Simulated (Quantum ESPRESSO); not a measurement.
# 1T-PtSSe, 1 layer: a series in biaxial strain, part 8 of 9

Aim: how the results for 1T-PtSSe, 1 layer change with biaxial strain.

Quantum ESPRESSO 7.5; plane-wave DFT, PBE, GBRV ultrasoft pseudopotentials.

So far. Step 12 (Relaxing the ions, 3 %): The relaxation lowers the energy by 13 meV an atom.

### 15. Relaxation with pw.x, 4 %

Level of this step: plane-wave DFT, PBE, GBRV ultrasoft pseudopotentials (Quantum ESPRESSO 7.5).

File m8.relax.in:

```
&control
  prefix = 'm8.relax'
  outdir = './out'
  pseudo_dir = './pseudo'
  nstep = 40
  forc_conv_thr = 0.0003
  calculation = 'relax'
  tstress = .true.
/
&system
  ibrav = 0
  nat = 3
  ntyp = 3
  ecutwfc = 50
  ecutrho = 250
  occupations = 'smearing'
  smearing = 'fd'
  degauss = 0.002
/
&electrons
  conv_thr = 1e-09
  mixing_beta = 0.4
  electron_maxstep = 120
  mixing_mode = 'plain'
/
&ions
/
ATOMIC_SPECIES
  Se  78.9710  se_pbe_v1.uspp.F.UPF
  Pt  195.0840  pt_pbe_v1.4.uspp.F.UPF
  S   32.0600  s_pbe_v1.4.uspp.F.UPF
CELL_PARAMETERS angstrom
  3.80432298896000 0.00000000000000 0.00000000000000
  -1.90216149448000 3.29464035264000 0.00000000000000
  0.00000000000000 0.00000000000000 17.12240764700000
ATOMIC_POSITIONS crystal
  Se  0.666666666700 0.333333333300 0.427764276800
  Pt  0.000000000000 0.000000000000 0.505791195300
  S   0.333333333300 0.666666666700 0.576184783900
K_POINTS automatic
  12 12 1 0 0 0
```

The run is started by

```sh
OMP_NUM_THREADS=1 mpirun -n 4 pw.x -nk 4 -in m8.relax.in > m8.relax.out
```

The log of the run:

```text
[banner, memory and clock lines left out]
Program PWSCF v.7.5 starts
[...]
Message from routine setup:
[...]
number of electrons       =        28.00
     number of Kohn-Sham states=           18
     kinetic-energy cutoff     =      50.0000  Ry
     charge density cutoff     =     250.0000  Ry
[...]
number of k points=    19  Fermi-Dirac smearing, width (Ry)=  0.0020
[...]
Dense  grid:    96631 G-vectors     FFT dimensions: (  40,  40, 180)
[...]
negative rho (up, down):  1.909E-01 0.000E+00
     Starting wfcs are   20 randomized atomic wfcs
[...]
negative rho (up, down):  1.793E-01 0.000E+00
[...]
estimated scf accuracy    <       2.29041105 Ry
[...]
negative rho (up, down):  1.816E-01 0.000E+00
[...]
estimated scf accuracy    <       1.78528270 Ry
[...]
negative rho (up, down):  1.795E-01 0.000E+00
[...]
estimated scf accuracy    <       0.02836526 Ry
[...]
negative rho (up, down):  1.791E-01 0.000E+00
[...]
estimated scf accuracy    <       0.02566761 Ry
[...]
negative rho (up, down):  1.788E-01 0.000E+00
[...]
estimated scf accuracy    <       0.01369409 Ry
[...]
negative rho (up, down):  1.788E-01 0.000E+00
[...]
estimated scf accuracy    <       0.00424937 Ry
[...]
negative rho (up, down):  1.787E-01 0.000E+00
[...]
estimated scf accuracy    <       0.00008276 Ry
[...]
negative rho (up, down):  1.788E-01 0.000E+00
[...]
estimated scf accuracy    <       0.00001174 Ry
[...]
negative rho (up, down):  1.788E-01 0.000E+00
[...]
estimated scf accuracy    <       0.00000085 Ry
[...]
negative rho (up, down):  1.788E-01 0.000E+00
[...]
estimated scf accuracy    <       0.00000015 Ry
[...]
negative rho (up, down):  1.788E-01 0.000E+00
[...]
estimated scf accuracy    <          3.5E-09 Ry
[...]
negative rho (up, down):  1.788E-01 0.000E+00
[...]
estimated scf accuracy    <          3.3E-09 Ry
[...]
negative rho (up, down):  1.788E-01 0.000E+00
[...]
the Fermi energy is    -1.0889 ev
!    total energy              =    -278.46414161 Ry
     estimated scf accuracy    <          5.2E-11 Ry
     smearing contrib. (-TS)   =      -0.00000000 Ry
     internal energy E=F+TS    =    -278.46414161 Ry
[...]
one-electron contribution =    -829.43331486 Ry
     hartree contribution      =     418.08404692 Ry
     xc contribution           =     -94.77672271 Ry
     ewald contribution        =     227.66184905 Ry
     convergence has been achieved in  13 iterations
     negative rho (up, down):  1.788E-01 0.000E+00
[...]
Total force =     0.043980     Total SCF correction =     0.000017
[...]
negative rho (up, down):  1.788E-01 0.000E+00
[...]
negative rho (up, down):  1.789E-01 0.000E+00
[...]
negative rho (up, down):  1.789E-01 0.000E+00
[...]
estimated scf accuracy    <       0.00004200 Ry
[...]
negative rho (up, down):  1.789E-01 0.000E+00
[...]
estimated scf accuracy    <       0.00004632 Ry
[...]
negative rho (up, down):  1.789E-01 0.000E+00
[...]
estimated scf accuracy    <       0.00002159 Ry
[...]
negative rho (up, down):  1.789E-01 0.000E+00
[...]
estimated scf accuracy    <       0.00000708 Ry
[...]
negative rho (up, down):  1.789E-01 0.000E+00
[...]
estimated scf accuracy    <       0.00000021 Ry
[...]
negative rho (up, down):  1.789E-01 0.000E+00
[...]
estimated scf accuracy    <       0.00000004 Ry
[...]
negative rho (up, down):  1.789E-01 0.000E+00
[...]
estimated scf accuracy    <          3.1E-09 Ry
[...]
negative rho (up, down):  1.789E-01 0.000E+00
[...]
the Fermi energy is    -1.0702 ev
!    total energy              =    -278.46588168 Ry
     estimated scf accuracy    <          2.2E-10 Ry
     smearing contrib. (-TS)   =      -0.00000000 Ry
     internal energy E=F+TS    =    -278.46588168 Ry
[...]
one-electron contribution =    -832.35203723 Ry
     hartree contribution      =     419.52430324 Ry
     xc contribution           =     -94.79466349 Ry
     ewald contribution        =     229.15651580 Ry
     convergence has been achieved in   8 iterations
     negative rho (up, down):  1.789E-01 0.000E+00
[...]
Total force =     0.035149     Total SCF correction =     0.000050
[...]
negative rho (up, down):  1.789E-01 0.000E+00
[...]
negative rho (up, down):  1.789E-01 0.000E+00
[...]
negative rho (up, down):  1.788E-01 0.000E+00
[...]
estimated scf accuracy    <       0.00004664 Ry
[...]
negative rho (up, down):  1.788E-01 0.000E+00
[...]
estimated scf accuracy    <       0.00003148 Ry
[...]
negative rho (up, down):  1.788E-01 0.000E+00
[...]
estimated scf accuracy    <       0.00001963 Ry
[...]
negative rho (up, down):  1.788E-01 0.000E+00
[...]
estimated scf accuracy    <       0.00001207 Ry
[...]
negative rho (up, down):  1.788E-01 0.000E+00
[...]
estimated scf accuracy    <       0.00000023 Ry
[...]
negative rho (up, down):  1.788E-01 0.000E+00
[...]
estimated scf accuracy    <       0.00000006 Ry
[...]
negative rho (up, down):  1.788E-01 0.000E+00
[...]
estimated scf accuracy    <          2.8E-09 Ry
[...]
negative rho (up, down):  1.788E-01 0.000E+00
[...]
estimated scf accuracy    <          2.8E-10 Ry
[...]
negative rho (up, down):  1.788E-01 0.000E+00
[...]
the Fermi energy is    -1.0484 ev
!    total energy              =    -278.46737127 Ry
     estimated scf accuracy    <          4.4E-11 Ry
     smearing contrib. (-TS)   =      -0.00000000 Ry
     internal energy E=F+TS    =    -278.46737127 Ry
[...]
one-electron contribution =    -835.63978700 Ry
     hartree contribution      =     421.14639925 Ry
     xc contribution           =     -94.81513582 Ry
     ewald contribution        =     230.84115231 Ry
     convergence has been achieved in   9 iterations
     negative rho (up, down):  1.788E-01 0.000E+00
[...]
Total force =     0.025133     Total SCF correction =     0.000034
[...]
negative rho (up, down):  1.788E-01 0.000E+00
[...]
negative rho (up, down):  1.787E-01 0.000E+00
[...]
negative rho (up, down):  1.787E-01 0.000E+00
[...]
estimated scf accuracy    <       0.00010312 Ry
[...]
negative rho (up, down):  1.787E-01 0.000E+00
[...]
estimated scf accuracy    <       0.00005059 Ry
[...]
negative rho (up, down):  1.787E-01 0.000E+00
[...]
estimated scf accuracy    <       0.00002223 Ry
[...]
negative rho (up, down):  1.787E-01 0.000E+00
[...]
estimated scf accuracy    <       0.00002767 Ry
[...]
negative rho (up, down):  1.787E-01 0.000E+00
[...]
estimated scf accuracy    <       0.00000058 Ry
[...]
negative rho (up, down):  1.787E-01 0.000E+00
[...]
estimated scf accuracy    <       0.00000007 Ry
[...]
negative rho (up, down):  1.787E-01 0.000E+00
[...]
estimated scf accuracy    <          4.6E-09 Ry
[...]
negative rho (up, down):  1.787E-01 0.000E+00
[...]
estimated scf accuracy    <          4.2E-10 Ry
[...]
negative rho (up, down):  1.787E-01 0.000E+00
[...]
the Fermi energy is    -1.0155 ev
!    total energy              =    -278.46868251 Ry
     estimated scf accuracy    <          3.5E-11 Ry
     smearing contrib. (-TS)   =      -0.00000000 Ry
     internal energy E=F+TS    =    -278.46868251 Ry
[...]
one-electron contribution =    -840.66995943 Ry
     hartree contribution      =     423.62793114 Ry
     xc contribution           =     -94.84706831 Ry
     ewald contribution        =     233.42041409 Ry
     convergence has been achieved in   9 iterations
     negative rho (up, down):  1.787E-01 0.000E+00
[...]
Total force =     0.009735     Total SCF correction =     0.000046
[...]
negative rho (up, down):  1.787E-01 0.000E+00
[...]
negative rho (up, down):  1.787E-01 0.000E+00
[...]
negative rho (up, down):  1.786E-01 0.000E+00
[...]
estimated scf accuracy    <       0.00003835 Ry
[...]
negative rho (up, down):  1.786E-01 0.000E+00
[...]
estimated scf accuracy    <       0.00002134 Ry
[...]
negative rho (up, down):  1.786E-01 0.000E+00
[...]
estimated scf accuracy    <       0.00001261 Ry
[...]
negative rho (up, down):  1.786E-01 0.000E+00
[...]
estimated scf accuracy    <       0.00000792 Ry
[...]
negative rho (up, down):  1.786E-01 0.000E+00
[...]
estimated scf accuracy    <       0.00000020 Ry
[...]
negative rho (up, down):  1.786E-01 0.000E+00
[...]
estimated scf accuracy    <       0.00000003 Ry
[...]
negative rho (up, down):  1.786E-01 0.000E+00
[...]
estimated scf accuracy    <          2.9E-09 Ry
[...]
negative rho (up, down):  1.786E-01 0.000E+00
[...]
estimated scf accuracy    <          2.9E-10 Ry
[...]
negative rho (up, down):  1.786E-01 0.000E+00
[...]
the Fermi energy is    -0.9955 ev
!    total energy              =    -278.46890025 Ry
     estimated scf accuracy    <          4.3E-11 Ry
     smearing contrib. (-TS)   =      -0.00000000 Ry
     internal energy E=F+TS    =    -278.46890025 Ry
[...]
one-electron contribution =    -843.69417495 Ry
     hartree contribution      =     425.11998511 Ry
     xc contribution           =     -94.86653970 Ry
     ewald contribution        =     234.97182928 Ry
     convergence has been achieved in   9 iterations
     negative rho (up, down):  1.786E-01 0.000E+00
[...]
Total force =     0.002205     Total SCF correction =     0.000032
[...]
negative rho (up, down):  1.786E-01 0.000E+00
[...]
negative rho (up, down):  1.787E-01 0.000E+00
[...]
negative rho (up, down):  1.787E-01 0.000E+00
[...]
estimated scf accuracy    <       0.00000151 Ry
[...]
negative rho (up, down):  1.787E-01 0.000E+00
[...]
estimated scf accuracy    <       0.00000553 Ry
[...]
negative rho (up, down):  1.787E-01 0.000E+00
[...]
estimated scf accuracy    <       0.00000011 Ry
[...]
negative rho (up, down):  1.787E-01 0.000E+00
[...]
estimated scf accuracy    <       0.00000001 Ry
[...]
negative rho (up, down):  1.787E-01 0.000E+00
[...]
estimated scf accuracy    <          1.0E-09 Ry
[...]
negative rho (up, down):  1.787E-01 0.000E+00
[...]
estimated scf accuracy    <          2.1E-10 Ry
[...]
negative rho (up, down):  1.787E-01 0.000E+00
[...]
estimated scf accuracy    <          2.8E-11 Ry
[...]
negative rho (up, down):  1.787E-01 0.000E+00
[...]
the Fermi energy is    -0.9945 ev
!    total energy              =    -278.46890389 Ry
     estimated scf accuracy    <          6.3E-12 Ry
     smearing contrib. (-TS)   =      -0.00000000 Ry
     internal energy E=F+TS    =    -278.46890389 Ry
[...]
one-electron contribution =    -843.66630897 Ry
     hartree contribution      =     425.10635066 Ry
     xc contribution           =     -94.86626636 Ry
     ewald contribution        =     234.95732076 Ry
     convergence has been achieved in   8 iterations
     negative rho (up, down):  1.787E-01 0.000E+00
[...]
Total force =     0.001128     Total SCF correction =     0.000014
[...]
negative rho (up, down):  1.787E-01 0.000E+00
[...]
negative rho (up, down):  1.787E-01 0.000E+00
[...]
negative rho (up, down):  1.787E-01 0.000E+00
[...]
estimated scf accuracy    <       0.00000174 Ry
[...]
negative rho (up, down):  1.787E-01 0.000E+00
[...]
estimated scf accuracy    <       0.00000646 Ry
[...]
negative rho (up, down):  1.787E-01 0.000E+00
[...]
estimated scf accuracy    <       0.00000012 Ry
[...]
negative rho (up, down):  1.787E-01 0.000E+00
[...]
estimated scf accuracy    <       0.00000001 Ry
[...]
negative rho (up, down):  1.787E-01 0.000E+00
[...]
estimated scf accuracy    <          3.3E-09 Ry
[...]
negative rho (up, down):  1.787E-01 0.000E+00
[...]
estimated scf accuracy    <          3.7E-10 Ry
[...]
negative rho (up, down):  1.787E-01 0.000E+00
[...]
estimated scf accuracy    <          3.1E-11 Ry
[...]
negative rho (up, down):  1.787E-01 0.000E+00
[...]
the Fermi energy is    -0.9933 ev
!    total energy              =    -278.46890519 Ry
     estimated scf accuracy    <          7.7E-12 Ry
     smearing contrib. (-TS)   =      -0.00000000 Ry
     internal energy E=F+TS    =    -278.46890519 Ry
[...]
one-electron contribution =    -843.66786405 Ry
     hartree contribution      =     425.10728020 Ry
     xc contribution           =     -94.86618356 Ry
     ewald contribution        =     234.95786223 Ry
     convergence has been achieved in   8 iterations
     negative rho (up, down):  1.787E-01 0.000E+00
[...]
Total force =     0.000003     Total SCF correction =     0.000017
[...]
negative rho (up, down):  1.787E-01 0.000E+00
[...]
```

The job ended after 4.5 min (4 MPI ranks of Arm Neoverse N1, shared host; peak memory 0.73 GiB; 18 min of CPU time).

Relaxation path:

```tsv
step	energy less that of the first step (eV)	largest force (eV/Å)
1	0.0000	0.8645
2	-0.0237	0.6761
3	-0.0439	0.4681
4	-0.0618	0.1941
5	-0.0647	0.0462
6	-0.0648	0.0237
7	-0.0648	0.0001
```

The atoms that moved most (Å):

```tsv
atom	dx	dy	dz	length
Se1	0.000	0.000	0.083	0.083
S3	0.000	0.000	-0.077	0.077
Pt2	0.000	0.000	-0.005	0.005
```

The relaxed structure:

```
CELL_PARAMETERS angstrom
3.80432 0.00000 0.00000
-1.90216 3.29464 0.00000
0.00000 0.00000 17.12241
ATOMIC_POSITIONS crystal
Se 0.66667 0.33333 0.43259
Pt 0.00000 0.00000 0.50548
S 0.33333 0.66667 0.57167
```

The relaxation lowers the energy by 22 meV an atom.

This step gave:

| Property | Result |
| --- | --- |
| free energy | -3788.7625 eV |
| Fermi energy | -0.9933 eV |

(Part 8 of 9 ends here.)

[Logs are printed without paths, hosts, clocks, repeated set-up lines and the standing remarks that a program may print on its own settings, such as how far it seeks lower states.]

[Hosts, paths, dates, database ids (printed as entryN), source tags and the programs' standing remarks are cut or masked in the printed files.]

[Maps of the electrostatic potential energy from the unnamed code leave out the sawtooth potential of an applied field or a dipole correction, so their vacuum need not be flat; planar profiles and work functions include it.]
